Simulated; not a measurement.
# How fast states decay through Cd2I2BrF, part 2 of 3

A new crystal, Cd2I2BrF: structure, gap and complex bands. It is built by putting F for part of the Br in the CdIBr structure of space group R3m, with the volume rescaled by atomic radii. The parent structure comes from the Materials Project.

PBE DFT, plane waves, PAW files (the session's first sound run).

So far. Step 2 (Cell and atoms at rest): The largest force component on a free atom ends at 0.0044 eV/Å.

The structure was built from a prototype and need not be the compound's stable phase.

## Step 3: Band edges

The energy window and the wavevectors of the next steps follow from the band edges, so these are searched first, off the mesh as well.

File input.yaml:

```yaml
crystal:
  lattice:
    - [2.0580559917, 1.1882191808, 12.7415831446]
    - [-2.0580559917, 1.1882191808, 12.7415831446]
    - [0.0, -2.3764383616, 12.7415831446]
  atoms:
    - { symbol: Cd, position: [0.7298899366, 0.7298899366, 0.7298899366] }
    - { symbol: Cd, position: [0.2010819586, 0.2010819586, 0.2010819586] }
    - { symbol: I, position: [0.0171638637, 0.0171638637, 0.0171638637] }
    - { symbol: I, position: [0.8206540019, 0.8206540019, 0.8206540019] }
    - { symbol: Br, position: [0.5747325743, 0.5747325743, 0.5747325743] }
    - { symbol: F, position: [0.416477655, 0.416477655, 0.416477655] }
kpoints:
  mp_grid: { grid: [8, 8, 8] }
  band_path: { path: [VBM, CBM], npoints: 30 }
scf:
  occupations: { method: fixed }
hamiltonian:
  xc: pbe
output:
  eigenvalues: true
  write_potential: true
  write_density: true
  volumetric_format: npy
  elf: true
```

Launch:

```bash
$ dft run input.yaml --threads 2 --pin off --max-ram 4096MiB --backend cpu --events-out ev --progress --plain --runs-dir out
```

Numbers of over 12 decimals in the logs are rounded to 6 here.

Log:

```text
[...]
Crystal: 6 atoms, lattice volume = 186.951 Å³
Basis set: ecut = 420 eV, 3625 PW (Γ), FFT grids on a1−a2, a2, −a2+a3
Bands: 53, of which v1, the nominal top of the filled ones, is band 44 counted from 1 (43 counted from 0)
Symmetry: 6 space group operations
[...]
k-points: 65 of 512 (time reversal used)
[...]
SCF iter   1: F=—  HF=-35129.276825 eV  |F-HF|=—  |Δ(HF+E_count)|=         —  Δρ=1.46e-3  dr2=2.25e-2  ethr=1.77e-3  ⟨swp⟩=5.9  Hψ=11004  notcnv=0  defer=446
[...]
SCF iter   8: F=-35129.273355 eV  HF=-35129.273355 eV  |F-HF|=4.55e-8  |Δ(HF+E_count)|=   2.65e-7  Δρ=5.36e-6  dr2=5.87e-8  ethr=1.14e-10  ⟨swp⟩=15.2  Hψ=16782  notcnv=0
SCF 1 converged in 8 iterations: F = -35129.273355 eV  dr2 = 5.87e-8
[...]
NSCF: frozen V_eff on 32 k-points
[...]
SCF converged after 8 iterations
Free energy (F): -35129.273355 eV
[...]
Internal energy: -35129.273355 eV  (E = F + TS)
E sigma→0 (E₀):  -35129.273355 eV
Fermi energy:    5.464134 eV
[...]
--- Band table (eV; the first three rows and the last of 65) ---
  k-point 0: bands = [... 40 lower, 4.7205, 4.7205, 5.4639, 5.4639, 6.7222, 8.2390, 9.4672, 10.5585, ... 5 higher]
  k-point 1: bands = [... 40 lower, 4.2540, 4.6347, 4.8941, 5.3692, 7.1634, 8.4114, 9.9718, 10.9530, ... 5 higher]
  k-point 2: bands = [... 40 lower, 3.9091, 4.2182, 4.4617, 5.1689, 7.7338, 8.3406, 10.0555, 10.8676, ... 5 higher]
  k-point 64: bands = [... 40 lower, 4.7203, 4.7203, 5.4641, 5.4641, 7.1133, 7.8422, 9.4846, 10.6049, ... 5 higher]
```

Elapsed: 59 s, on 2 threads of Arm Neoverse V2, shared host; peak memory 0.71 GiB.

Numbers from this step:

```
free energy         : -35129.2734 eV
Fermi energy        : 5.464 eV
gap on the k-mesh   : 1.258 eV
gap on path         : 1.258 eV, by band count; negative where bands overlap
direct gap on path  : 1.258 eV
edge places on path : 0, 0.2466 1/A along the path
```

The electronic bands at the labelled points (eV, zero at the Fermi level (highest filled level under fixed occupations); v1 is the highest filled band, c1 the lowest empty one):

```csv
point,v4,v3,v2,v1,c1,c2,c3,c4
VBM,-0.74,-0.74,0.00,0.00,1.65,2.38,4.02,5.14
halfway,-0.74,-0.74,0.00,0.00,1.43,2.60,4.01,5.12
CBM,-0.74,-0.74,0.00,0.00,1.26,2.77,4.00,5.09
```

ELF in the ac plane of the conventional cell at fractional y = 0.000, with atoms of Cd and I and Br and F within 0.2 Å of it. It is the smooth field of the valence electrons, not physical close to the nuclei.

Ten even steps from '_' (0.00) to '@' (0.77), each cell a mean:
```
==++##%%%%++....--##%%%%**==
====--::..............::--==
__________..........________
____..==##%%%%@@%%%%**--..__
##**==::::--------::::--++**
--::::::==**######++--::::::
______..::--======--::______
______..--==++++++==::..____
____..==**%%%%%%%%##++::____
****++::..............==****
****==::....::::......--++**
____..==##%%@@@@@@%%++::____
::::..::::--------::::..::::
==**@@@@**--..__..++%%@@%%++
%%%%##**==..______--++##%%%%
______..--==++++++==::..____
....::==**%%%%%%%%##++--....
%%**==::..............--++##
====--::..__....__..::--====
++++##%%%%++..__--##@@%%**++
++++++==--::......::==++++++
______::==********++--..____
______..::--==++==--..______
######**++::____..--**######
```
Columns run along a (4.1 Å), rows up along c (38.2 Å), edges of the conventional cell, whose origin can differ from the input's. Atoms in or near the plane, at fractional coordinates: Cd at (0.00, 0.27), Cd at (0.00, 0.80), I at (0.00, 0.98), I at (0.00, 0.18), Br at (0.00, 0.43), F at (0.00, 0.58).

Electrostatic potential energy in the ac plane of the conventional cell at fractional y = 0.000, with atoms of Cd and I and Br and F within 0.2 Å of it. With pseudopotentials it is smooth inside the atoms' cores, unlike the true potential.

Ten even steps from '0' (-19 eV) to '9' (11 eV), each cell a mean:
```
75347999986346
88998888889998
99999999999999
99998877889999
11357888887421
55688888888765
99999999999999
99999999999999
99999877889999
55899877889965
67999999999986
99998877789999
99998877788999
11268888887411
66799999999876
99999999999999
78888877888887
00258999987310
77899999999887
75347999986336
66788887888776
99998888889999
99999999999999
77789999999877
```
Columns run along a (4.1 Å; values clipped at the 3rd and 97th percentile), rows up along c (38.2 Å), edges of the conventional cell, whose origin can differ from the input's. Atoms in or near the plane, at fractional coordinates: Cd at (0.00, 0.27), Cd at (0.00, 0.80), I at (0.00, 0.98), I at (0.00, 0.18), Br at (0.00, 0.43), F at (0.00, 0.58).

Valence density in the ac plane of the conventional cell at fractional y = 0.000, with atoms of Cd and I and Br and F within 0.2 Å of it. It is the smooth field of the valence electrons, not physical close to the nuclei.

Values in e/Å³, 24 rows by 14 columns, each cell a mean:
```
10  6  2  1  0  0  0  0  0  0  0  1  3  8
 0  0  0  0  0  0  0  0  0  0  0  0  0  0
 0  0  0  0  0  0  0  0  0  0  0  0  0  0
 0  0  0  0  0  0  0  0  0  0  0  0  0  0
12  7  2  1  0  0  0  0  0  0  0  1  4 10
 2  1  0  0  0  0  0  0  0  0  0  0  1  2
 0  0  0  0  0  0  0  0  0  0  0  0  0  0
 0  0  0  0  0  0  0  0  0  0  0  0  0  0
 0  0  0  0  0  0  0  0  0  0  0  0  0  0
 4  2  1  0  0  0  0  0  0  0  0  0  1  3
 3  1  0  0  0  0  0  0  0  0  0  0  1  2
 0  0  0  0  0  0  0  0  0  0  0  0  0  0
 0  0  0  0  0  0  0  0  0  0  0  0  0  0
 1  1  1  0  0  0  0  0  0  0  0  1  1  1
 0  0  0  0  0  0  0  0  0  0  0  0  0  0
 0  0  0  0  0  0  0  0  0  0  0  0  0  0
 0  0  0  0  0  0  0  0  0  0  0  0  0  0
13  8  3  1  0  0  0  0  0  0  0  1  5 11
 0  0  0  0  0  0  0  0  0  0  0  0  0  0
10  6  2  1  0  0  0  0  0  0  0  1  3  8
 1  0  0  0  0  0  0  0  0  0  0  0  0  1
 0  0  0  0  0  0  0  0  0  0  0  0  0  0
 0  0  0  0  0  0  0  0  0  0  0  0  0  0
 1  0  0  0  0  0  0  0  0  0  0  0  0  0
```
Columns run along a (4.1 Å), rows up along c (38.2 Å), edges of the conventional cell, whose origin can differ from the input's. Atoms in or near the plane, at fractional coordinates: Cd at (0.00, 0.27), Cd at (0.00, 0.80), I at (0.00, 0.98), I at (0.00, 0.18), Br at (0.00, 0.43), F at (0.00, 0.58).

The searched edges give 1.26 eV, as on the mesh.

## Step 4: Complex bands

This step: PBE DFT, plane waves, PAW files; complex bands by layer matching along the plane's normal.

The same crystal is laid in a cell whose first two vectors span the (001) plane (indices of the standard conventional cell, whose axes can be ordered otherwise than in the bulk input). At fixed energy and wavevector in the plane the solver finds all kz, real and complex. A few wavevectors are listed, (0, 0) and (0.5, 0) in units of the plane's reciprocal vectors; the slowest state needn't be among them.

File input.yaml:

```yaml
crystal:
  lattice:
    - [4.116111983, 0.0, 0.0]
    - [2.058055992, 3.564657542, 0.0]
    - [2.058055992, -1.188219181, 12.741583145]
  atoms:
    - { symbol: Cd, position: [0.4597798732, 0.2701100634, 0.8103301902] }
    - { symbol: Cd, position: [0.4021639172, 0.7989180414, 0.3967541242] }
    - { symbol: I, position: [0.0343277274, 0.9828361363, 0.9485084089] }
    - { symbol: I, position: [0.6413080038, 0.1793459981, 0.5380379943] }
    - { symbol: Br, position: [0.1494651486, 0.4252674257, 0.2758022771] }
    - { symbol: F, position: [0.83295531, 0.583522345, 0.750567035] }
kpoints:
  mp_grid: { grid: [6, 6, 6] }
scf:
  occupations: { method: fixed }
hamiltonian:
  xc: pbe
output:
  eigenvalues: true
  transmission:
    leads: [[0, 0]]
    kpoints: [[0.0, 0.0], [0.5, 0.0]]
    e_range: [-1.0, 2.26]
    de: 0.05
```

Log:

```text
[...]
Crystal: 6 atoms, lattice volume = 186.951 Å³
Basis set: ecut = 420 eV, 3625 PW (Γ)
Bands: 53, of which v1, the nominal top of the filled ones, is band 44 counted from 1 (43 counted from 0)
Symmetry: 6 space group operations
[...]
k-points: 32 of 216 (time reversal used)
[...]
SCF iter   1: F=—  HF=-35129.274955 eV  |F-HF|=—  |Δ(HF+E_count)|=         —  Δρ=1.46e-3  dr2=2.26e-2  ethr=1.77e-3  ⟨swp⟩=6.0  Hψ=5426  notcnv=0  defer=217
[...]
SCF iter   8: F=-35129.271522 eV  HF=-35129.271522 eV  |F-HF|=4.62e-8  |Δ(HF+E_count)|=   2.63e-7  Δρ=5.31e-6  dr2=5.88e-8  ethr=1.14e-10  ⟨swp⟩=14.9  Hψ=8253  notcnv=0
SCF 1 converged in 8 iterations: F = -35129.271522 eV  dr2 = 5.88e-8
[...]
transmission: 17 of 34 steps passed
transmission: 34 of 34 steps passed
SCF converged after 8 iterations
Free energy (F): -35129.271522 eV
[...]
Internal energy: -35129.271522 eV  (E = F + TS)
E sigma→0 (E₀):  -35129.271522 eV
Fermi energy:    5.465346 eV
[...]
--- Band table (eV; the first three rows and the last of 32) ---
  k-point 0: bands = [... 40 lower, 4.7213, 4.7213, 5.4651, 5.4651, 6.7223, 8.2392, 9.4674, 10.5591, ... 5 higher]
  k-point 1: bands = [... 40 lower, 4.7212, 4.7212, 5.4652, 5.4652, 6.8025, 8.1573, 9.4725, 10.5714, ... 5 higher]
  k-point 2: bands = [... 40 lower, 4.7211, 4.7211, 5.4653, 5.4653, 6.9906, 7.9665, 9.4811, 10.5946, ... 5 higher]
  k-point 31: bands = [... 40 lower, 3.5746, 3.9195, 3.9840, 4.6310, 7.9012, 8.5759, 10.6931, 11.1042, ... 5 higher]
--- Transmission ---
  basis      : 121 plane waves across, 17 finite elements along
  points     : 2, as listed
  energies   : 66 from -1.000000 to 2.250000 eV about the Fermi level, 0.050000 eV apart; the leads are filled to 0.628468 eV, and channels, transmission and decay are at 0.650000 eV
  crystal 0  : Br1Cd2I2F1, at the sites [0, 0], period 12.7416 Å: whole cells are its period
    offset         : up to 0.0000 Å between an atom of the period and one for which it stands
    channels       : 0.000000e0 a spin
    conductance    : none, the energies end too early or step too widely for 300 K: set another output.transmission.e_range or a lower de, or, where they end at an eighth of basis.ecutwfc, a higher one
    slowest decay  : 0.1873 /Å at (0.0000, 0.0000)
```

It took 28 s on 2 threads; peak memory 0.54 GiB.

Numbers from this step:

```yaml
free_energy: -35129.2715 eV
fermi_energy: 5.465 eV
gap_on_the_k_mesh: 1.257 eV
level_to_which_the_leads_are_filled: 0.6285 eV from the Fermi level
decay_constant_at_the_filling_level_zone_centre: 0.1873 Å⁻¹
decay_constant_at_the_filling_level_slowest_listed_point: 0.1873 Å⁻¹
```

K parallel (0, 0); values up to 1.41441 1/Å, a degenerate pair printed once or twice; energies at which all values exceed this have no row. The Im kz of the slowest decaying states by energy, zero at the highest filled level on the SCF mesh:

```csv
energy (eV),decay 1 (Å⁻¹),decay 2 (Å⁻¹),decay 3 (Å⁻¹),decay 4 (Å⁻¹)
-1.000,0.188,0.701,1.11,-
-0.800,0.209,0.566,1.10,1.41
-0.600,0.221,0.617,1.10,1.39
-0.400,0.228,0.651,1.09,1.37
-0.200,0.230,0.630,1.08,1.36
0.000,0.0524,0.227,1.07,1.34
0.200,0.220,0.663,1.06,1.33
0.400,0.209,0.726,1.04,1.31
0.600,0.193,0.763,1.03,1.30
0.800,0.169,0.788,1.02,1.28
1.000,0.133,0.806,1.00,1.27
1.200,0.0662,0.819,0.990,1.25
1.400,0.829,0.974,1.23,-
1.600,0.835,0.959,1.22,-
1.800,0.0704,0.839,0.942,1.20
2.000,0.0854,0.841,0.925,1.19
2.200,0.0739,0.841,0.907,1.17
```

K parallel (0.5, 0); values up to 1.41441 1/Å, a degenerate pair printed once or twice; energies at which all values exceed this have no row. The Im kz of the slowest decaying states by energy, zero at the highest filled level on the SCF mesh:

```csv
energy (eV),decay 1 (Å⁻¹),decay 2 (Å⁻¹),decay 3 (Å⁻¹),decay 4 (Å⁻¹)
-1.000,0.197,0.322,0.441,1.30
-0.800,0.354,0.464,1.28,-
-0.600,0.397,0.405,1.25,-
-0.400,0.430,0.476,1.23,-
-0.200,0.461,0.578,1.21,-
0.000,0.442,0.568,0.638,1.27
0.200,0.434,0.645,0.684,1.06
0.400,0.427,0.542,0.722,1.08
0.600,0.419,0.501,0.757,1.07
0.800,0.408,0.472,0.790,1.05
1.000,0.394,0.447,0.825,1.03
1.200,0.375,0.423,0.866,1.00
1.400,0.348,0.397,0.925,0.978
1.600,0.306,0.366,0.953,1.14
1.800,0.190,0.322,0.927,0.948
2.000,0.283,0.893,0.901,-
2.200,0.294,0.860,0.874,-
```

At +0.65 eV, the grid energy nearest the filling level (the middle of the gap on the SCF mesh), the slowest state at the listed wavevectors decays with κ = 0.187 Å⁻¹, its amplitude falling by e over 5.3 Å. Through 1 nm of this crystal that state's transmission falls by exp(−2 × 0.187 Å⁻¹ × 10 Å) = 0.024.

## Step 5: Decay over the two-dimensional zone

The listed points could miss the slowest state, so one energy near mid-gap is solved on a mesh of 12×12.

input.yaml: that of step 4 with these lines changed.

```diff
@@ -20,6 +20,2 @@
   eigenvalues: true
-  transmission:
-    leads: [[0, 0]]
-    kpoints: [[0.0, 0.0], [0.5, 0.0]]
-    e_range: [-1.0, 2.26]
-    de: 0.05
+  transmission: { leads: [[0, 0]], kmesh: [12, 12], e_range: [0.63, 0.64], de: 0.05 }
```

Log:

```text
[...]
Crystal: 6 atoms, lattice volume = 186.951 Å³
Basis set: ecut = 420 eV, 3625 PW (Γ)
Bands: 53, of which v1, the nominal top of the filled ones, is band 44 counted from 1 (43 counted from 0)
Symmetry: 6 space group operations
[...]
k-points: 32 of 216 (time reversal used)
[...]
SCF iter   1: F=—  HF=-35129.274955 eV  |F-HF|=—  |Δ(HF+E_count)|=         —  Δρ=1.46e-3  dr2=2.26e-2  ethr=1.77e-3  ⟨swp⟩=6.0  Hψ=5426  notcnv=0  defer=217
[...]
SCF iter   8: F=-35129.271522 eV  HF=-35129.271522 eV  |F-HF|=4.62e-8  |Δ(HF+E_count)|=   2.63e-7  Δρ=5.31e-6  dr2=5.88e-8  ethr=1.14e-10  ⟨swp⟩=14.9  Hψ=8253  notcnv=0
SCF 1 converged in 8 iterations: F = -35129.271522 eV  dr2 = 5.88e-8
[...]
transmission: 51 of 323 steps passed
transmission: 102 of 323 steps passed
[...]
transmission: 323 of 323 steps passed
SCF converged after 8 iterations
Free energy (F): -35129.271522 eV
[...]
Internal energy: -35129.271522 eV  (E = F + TS)
E sigma→0 (E₀):  -35129.271522 eV
Fermi energy:    5.465346 eV
[...]
--- Band table (eV; the first three rows and the last of 32) ---
  k-point 0: bands = [... 40 lower, 4.7213, 4.7213, 5.4651, 5.4651, 6.7223, 8.2392, 9.4674, 10.5591, ... 5 higher]
  k-point 1: bands = [... 40 lower, 4.7212, 4.7212, 5.4652, 5.4652, 6.8025, 8.1573, 9.4725, 10.5714, ... 5 higher]
  k-point 2: bands = [... 40 lower, 4.7211, 4.7211, 5.4653, 5.4653, 6.9906, 7.9665, 9.4811, 10.5946, ... 5 higher]
  k-point 31: bands = [... 40 lower, 3.5746, 3.9195, 3.9840, 4.6310, 7.9012, 8.5759, 10.6931, 11.1042, ... 5 higher]
--- Transmission ---
  basis      : 121 plane waves across, 17 finite elements along
  points     : 19, standing for a mesh of 12 x 12
  energies   : 1 from 0.630000 to 0.630000 eV about the Fermi level; the leads are filled to 0.628468 eV, and channels, transmission and decay are at 0.630000 eV
[...]
channels       : 0.000000e0 a spin
    conductance    : none, crystal 0 has no channel at the energies, or these end too early or step too widely for 300 K: set another output.transmission.e_range or a lower de, or, where they end at an eighth of basis.ecutwfc, a higher one
    slowest decay  : 0.1895 /Å at (0.0000, 0.0000)
```

It took 22 s on 2 threads; peak memory 0.59 GiB; 42 s of CPU time.

This step gave:

* least decay constant on the mesh: 0.1895 Å⁻¹

Slowest decay constant (1/Å; 0 where a channel is open) over k1 and k2. At 0.6300 eV from the Fermi level.

Values, 12 rows by 12 columns:
```
0.445 0.478 0.523 0.523 0.478 0.445 0.455 0.452 0.468 0.468 0.452 0.455
0.502 0.523 0.542 0.523 0.502 0.452 0.461 0.504 0.544 0.504 0.461 0.452
0.481 0.523 0.523 0.481 0.468 0.504 0.407 0.365 0.365 0.407 0.504 0.468
0.502 0.478 0.502 0.468 0.544 0.365 0.303 0.282 0.303 0.365 0.544 0.468
0.445 0.445 0.452 0.504 0.365 0.282 0.230 0.230 0.282 0.365 0.504 0.452
0.417 0.455 0.461 0.407 0.303 0.230 0.190 0.230 0.303 0.407 0.461 0.455
0.445 0.452 0.504 0.365 0.282 0.230 0.230 0.282 0.365 0.504 0.452 0.445
0.502 0.468 0.544 0.365 0.303 0.282 0.303 0.365 0.544 0.468 0.502 0.478
0.481 0.468 0.504 0.407 0.365 0.365 0.407 0.504 0.468 0.481 0.523 0.523
0.502 0.452 0.461 0.504 0.544 0.504 0.461 0.452 0.502 0.523 0.542 0.523
0.445 0.455 0.452 0.468 0.468 0.452 0.455 0.445 0.478 0.523 0.523 0.478
0.417 0.445 0.502 0.481 0.502 0.445 0.417 0.445 0.502 0.481 0.502 0.445
```
Columns: k1 (b1) from -0.5 to 0.417; rows upwards: k2 (b2) from -0.5 to 0.417.

The least value on the mesh is 0.190 Å⁻¹ at +0.63 eV. At that energy the listed points give about 0.189 Å⁻¹ by interpolation, so the mesh holds no clearly slower state.

## Step 6: Band edges at another level, cutoff 1320 eV

This step: PBE DFT, plane waves, norm-conserving files.

The edges again with norm-conserving files, at the same atoms. Against that run the cutoff is 1320 eV against 420.

File input.yaml:

```yaml
crystal:
  lattice:
    - [2.0580559917, 1.1882191808, 12.7415831446]
    - [-2.0580559917, 1.1882191808, 12.7415831446]
    - [0.0, -2.3764383616, 12.7415831446]
  atoms:
    - { symbol: Cd, position: [0.7298899366, 0.7298899366, 0.7298899366] }
    - { symbol: Cd, position: [0.2010819586, 0.2010819586, 0.2010819586] }
    - { symbol: I, position: [0.0171638637, 0.0171638637, 0.0171638637] }
    - { symbol: I, position: [0.8206540019, 0.8206540019, 0.8206540019] }
    - { symbol: Br, position: [0.5747325743, 0.5747325743, 0.5747325743] }
    - { symbol: F, position: [0.416477655, 0.416477655, 0.416477655] }
kpoints:
  mp_grid: { grid: [8, 8, 8] }
  band_path: { path: [VBM, CBM], npoints: 30 }
scf:
  occupations: { method: fixed }
hamiltonian:
  xc: pbe
  pseudopotentials: { kind: nc }
output:
  eigenvalues: true
```

Log:

```text
[...]
Crystal: 6 atoms, lattice volume = 186.951 Å³
Basis set: ecut = 1320 eV, 20301 PW (Γ), FFT grids on a1−a3, a2−a3, a3
Bands: 41, of which v1, the nominal top of the filled ones, is band 34 counted from 1 (33 counted from 0)
Symmetry: 6 space group operations
[...]
k-points: 65 of 512 (time reversal used)
[...]
SCF iter   1: F=—  HF=-11471.696069 eV  |F-HF|=—  |Δ(HF+E_count)|=         —  Δρ=2.51e-1  dr2=1.87e2  ethr=3.10e-3  ⟨swp⟩=6.2  Hψ=11670  notcnv=0  defer=256
[...]
SCF iter  13: F=-11457.750863 eV  HF=-11457.750863 eV  |F-HF|=1.84e-8  |Δ(HF+E_count)|=   2.38e-7  Δρ=6.25e-6  dr2=6.86e-8  ethr=1.47e-10  ⟨swp⟩=14.2  Hψ=17381  notcnv=0
SCF 1 converged in 13 iterations: F = -11457.750863 eV  dr2 = 6.86e-8
[...]
SCF converged after 13 iterations
Free energy (F): -11457.750863 eV
[...]
Internal energy: -11457.750863 eV  (E = F + TS)
E sigma→0 (E₀):  -11457.750863 eV
Fermi energy:    4.636367 eV
[...]
--- Band table (eV; the first three rows and the last of 65) ---
  k-point 0: bands = [... 30 lower, 3.8958, 3.8958, 4.6362, 4.6362, 5.8942, 7.4110, 8.6409, 9.7301, ... 3 higher]
  k-point 1: bands = [... 30 lower, 3.4295, 3.8098, 4.0651, 4.5413, 6.3359, 7.5840, 9.1467, 10.1259, ... 3 higher]
  k-point 2: bands = [... 30 lower, 3.0841, 3.3907, 3.6364, 4.3407, 6.9069, 7.5134, 9.2306, 10.0416, ... 3 higher]
  k-point 64: bands = [... 30 lower, 3.8956, 3.8956, 4.6364, 4.6364, 6.2861, 7.0138, 8.6583, 9.7762, ... 3 higher]
```

Wall time 5 min (2 threads); peak memory 1.8 GiB.

Numbers from this step:

```yaml
free_energy: -11457.7509 eV
fermi_energy: 4.636 eV
gap_on_the_k_mesh: 1.258 eV
```

Electronic bands along the path, in eV, zero at the Fermi level (highest filled level under fixed occupations); v1 is the highest filled band, c1 the lowest empty one:

```csv
point,v4,v3,v2,v1,c1,c2,c3,c4
VBM,-0.74,-0.74,0.00,0.00,1.65,2.38,4.02,5.14
halfway,-0.74,-0.74,0.00,0.00,1.43,2.60,4.01,5.12
CBM,-0.74,-0.74,0.00,0.00,1.26,2.77,4.00,5.09
```

The searched edges give 1.26 eV, as on the mesh.

[end of part 2 of 3]

[Logs are printed without paths, hosts, clocks, repeated set-up lines and the standing remarks that a program may print on its own settings, such as how far it seeks lower states.]

[Hosts, paths, dates, database ids (printed as entryN), source tags and the programs' standing remarks are cut or masked in the printed files.]

[New means built here by substitution; the compound itself may be known and measured.]
